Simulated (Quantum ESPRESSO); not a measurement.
## FeCo (c/a = 1.050): magnetocrystalline anisotropy

Wanted: the anisotropy energy of FeCo (c/a = 1.050) and its cost.

Program: Quantum ESPRESSO 7.5. Level of theory: PBE; plane waves with PseudoDojo 0.4.1 SR PBE standard potentials, then spin–orbit coupling on the fully relativistic files of the same set. Results are calculated unless marked as measured.

Most raw output is cut from this account.

**1. The structure**

Symmetry: P4/mmm, No. 123, tetragonal system. The conventional cell has a = 2.811 Å, b = 2.811 Å, c = 2.951 Å, α = 90.00°, β = 90.00°, γ = 90.00°. Nearest to Fe lie 8 Co at 2.48 Å. Nearest to Co lie 8 Fe at 2.48 Å. Farther neighbours are not listed.

The lattice constants were typed from memory of published values and not checked against a source; the cell is strained from them at fixed volume.

**2. Collinear run on scalar-relativistic files**

pw.in

```
&CONTROL
  calculation = 'scf'
  prefix = 'pwscf'
  outdir = './tmp'
  pseudo_dir = './pseudo'
  disk_io = 'low'
/
&SYSTEM
  ibrav = 0
  celldm(1) = 8
  nat = 2
  ntyp = 2
  ecutwfc = 82
  nbnd = 26
  occupations = 'smearing'
  smearing = 'fd'
  degauss = 0.00367493
  nspin = 2
  starting_magnetization(1) = 0.175
  starting_magnetization(2) = 0.1176
/
&ELECTRONS
  conv_thr = 4d-11
  electron_maxstep = 150
  mixing_beta = 0.3
/
ATOMIC_SPECIES
Fe     55.8450 Fe.upf
Co     58.9332 Co.upf
CELL_PARAMETERS alat
   0.6639814938372    0.0000000000000    0.0000000000000
   0.0000000000000    0.6639814938372    0.0000000000000
   0.0000000000000    0.0000000000000    0.6971806748262
ATOMIC_POSITIONS crystal
Fe      0.0000000000    0.0000000000    0.0000000000
Co      0.5000000000    0.5000000000    0.5000000000
K_POINTS automatic
10 10 10 0 0 0
```

Launch:

```sh
$ OMP_NUM_THREADS=1 mpirun -n 4 pw.x -nk 4 -in pw.in > pw.out
```

Wall time 45 s (4 MPI ranks of Arm Neoverse V2, shared host); peak memory 0.42 GiB.

Spin moment in the atom's sphere by atom:

```
atom  spin moment in the atom's sphere (μB)
 Fe1                                   2.91
 Co2                                   1.84
```

This step gave:

```yaml
smearing_term_ts: 0.01083 eV
magnetization: 4.627 μB
absolute_magnetization: 4.925 μB
final_state: ferromagnetic
```

**3. One pass along [001] on 10×10×10**

Each pass runs in a folder of its own that holds a copy of a collinear save from that input. The collinear spin density is turned to the axis, and its potential is diagonalised once with spin–orbit coupling on fully relativistic PseudoDojo files; the sums over occupied states, with the smearing term, are then compared.

pass.in

```
&CONTROL
  calculation = 'nscf'
  prefix = 'pwscf'
  outdir = './tmp'
  pseudo_dir = './pseudo_fr'
  disk_io = 'nowf'
/
&SYSTEM
  ibrav = 0
  celldm(1) = 8
  nat = 2
  ntyp = 2
  ecutwfc = 82
  nbnd = 48
  occupations = 'smearing'
  smearing = 'fd'
  degauss = 0.00367493
  noncolin = .true.
  lspinorb = .true.
  lforcet = .true.
  starting_magnetization(1) = 0.175
  angle1(1) = 0
  angle2(1) = 0
  starting_magnetization(2) = 0.1176
  angle1(2) = 0
  angle2(2) = 0
/
&ELECTRONS
  conv_thr = 4d-11
  electron_maxstep = 150
  mixing_beta = 0.3
  startingpot = 'file'
  startingwfc = 'random'
  diago_thr_init = 1d-09
  diago_full_acc = .true.
/
ATOMIC_SPECIES
Fe     55.8450 Fe.upf
Co     58.9332 Co.upf
CELL_PARAMETERS alat
   0.6639814938372    0.0000000000000    0.0000000000000
   0.0000000000000    0.6639814938372    0.0000000000000
   0.0000000000000    0.0000000000000    0.6971806748262
ATOMIC_POSITIONS crystal
Fe      0.0000000000    0.0000000000    0.0000000000
Co      0.5000000000    0.5000000000    0.5000000000
K_POINTS automatic
10 10 10 0 0 0
```

Launch:

```sh
$ OMP_NUM_THREADS=1 mpirun -n 4 pw.x -nk 4 -in pass.in > pass.out
```

Run time: 57 s. Hardware: 4 MPI ranks; peak memory 0.27 GiB.

**4. One pass along [100] on 10×10×10**

Changes to pass.in since step 3:

```diff
@@ -21,6 +21,6 @@
   starting_magnetization(1) = 0.175
-  angle1(1) = 0
+  angle1(1) = 90
   angle2(1) = 0
   starting_magnetization(2) = 0.1176
-  angle1(2) = 0
+  angle1(2) = 90
   angle2(2) = 0
```

Run time: 94 s. Hardware: 4 MPI ranks; peak memory 0.27 GiB.

**5. One pass along [001] on 14×14×14**

Changes to pass.in since step 4:

```diff
@@ -21,6 +21,6 @@
   starting_magnetization(1) = 0.175
-  angle1(1) = 90
+  angle1(1) = 0
   angle2(1) = 0
   starting_magnetization(2) = 0.1176
-  angle1(2) = 90
+  angle1(2) = 0
   angle2(2) = 0
@@ -47,2 +47,2 @@
 K_POINTS automatic
-10 10 10 0 0 0
+14 14 14 0 0 0
```

It took 2.1 min on 4 MPI ranks; peak memory 0.28 GiB.

**6. One pass along [100] on 14×14×14**

Changes to pass.in since step 5:

```diff
@@ -21,6 +21,6 @@
   starting_magnetization(1) = 0.175
-  angle1(1) = 0
+  angle1(1) = 90
   angle2(1) = 0
   starting_magnetization(2) = 0.1176
-  angle1(2) = 0
+  angle1(2) = 90
   angle2(2) = 0
```

Run time: 3.7 min. Hardware: 4 MPI ranks; peak memory 0.28 GiB.

**7. The smearing term**

The sum of energies times occupations is what pw.x prints as eband (for fewer than 100 k points). With Fermi–Dirac smearing the quantity to compare holds −TS as well, computed here from the energies and weights in the run's XML file (meV a cell, from the first axis, mesh 14×14×14):

```
 axis  plain sum      −TS  free energy
[001]     0.0000   0.0000       0.0000
[100]     0.1208  -0.0113       0.1095
```

**8. The axes together**

A pass yields neither state nor moment: for the force theorem these columns are the collinear run's. Anisotropy, by row:

```
          way      mesh   axis          state  energy less the first axis' (meV a primitive cell)  largest spin moment (μB)  CPU time (s)
force theorem  10x10x10  [001]  ferromagnetic                                                   0                     2.909         228.1
force theorem  10x10x10  [100]  ferromagnetic                                              0.1115                     2.909         377.4
force theorem  14x14x14  [001]  ferromagnetic                                                   0                     2.909         502.8
force theorem  14x14x14  [100]  ferromagnetic                                              0.1095                     2.909         885.7
```

**9. Results**

```json
{
  "state": "ferromagnetic",
  "largest spin moment": "2.91 μB",
  "easy axis of those tried, on this mesh": "[001]",
  "energy along [100] less [001] (force theorem)": "0.109 meV a primitive cell, 0.75 MJ/m³"
}
```

In words: On 14×14×14, leaving out the smearing term would shift a difference by 0.011 meV, against 0.11 meV for the largest. On this mesh the moments prefer [001] among the axes tried. By the force theorem the difference for the second axis goes 0.11 meV on 10×10×10 and 0.11 meV on 14×14×14, settled within a tenth between the last two meshes. Shape anisotropy is not included. The moments were started parallel in the primitive cell; if the crystal orders otherwise, its anisotropy is another. The cutoff lies under the 96 Ry that these files are usually run at.

[Logs and program files are shortened in this print: banners, set-up blocks, solver, clock and traceback lines can be left out without a mark of their own.]

[Logs are printed without paths, hosts, clocks, repeated set-up lines and the standing remarks that a program may print on its own settings, such as how far it seeks lower states.]

[Hosts, paths, dates, database ids (printed as entryN), source tags and the programs' standing remarks are cut or masked in the printed files.]

[Where a cell is said to come from a database of computed structures, the database is the Materials Project.]
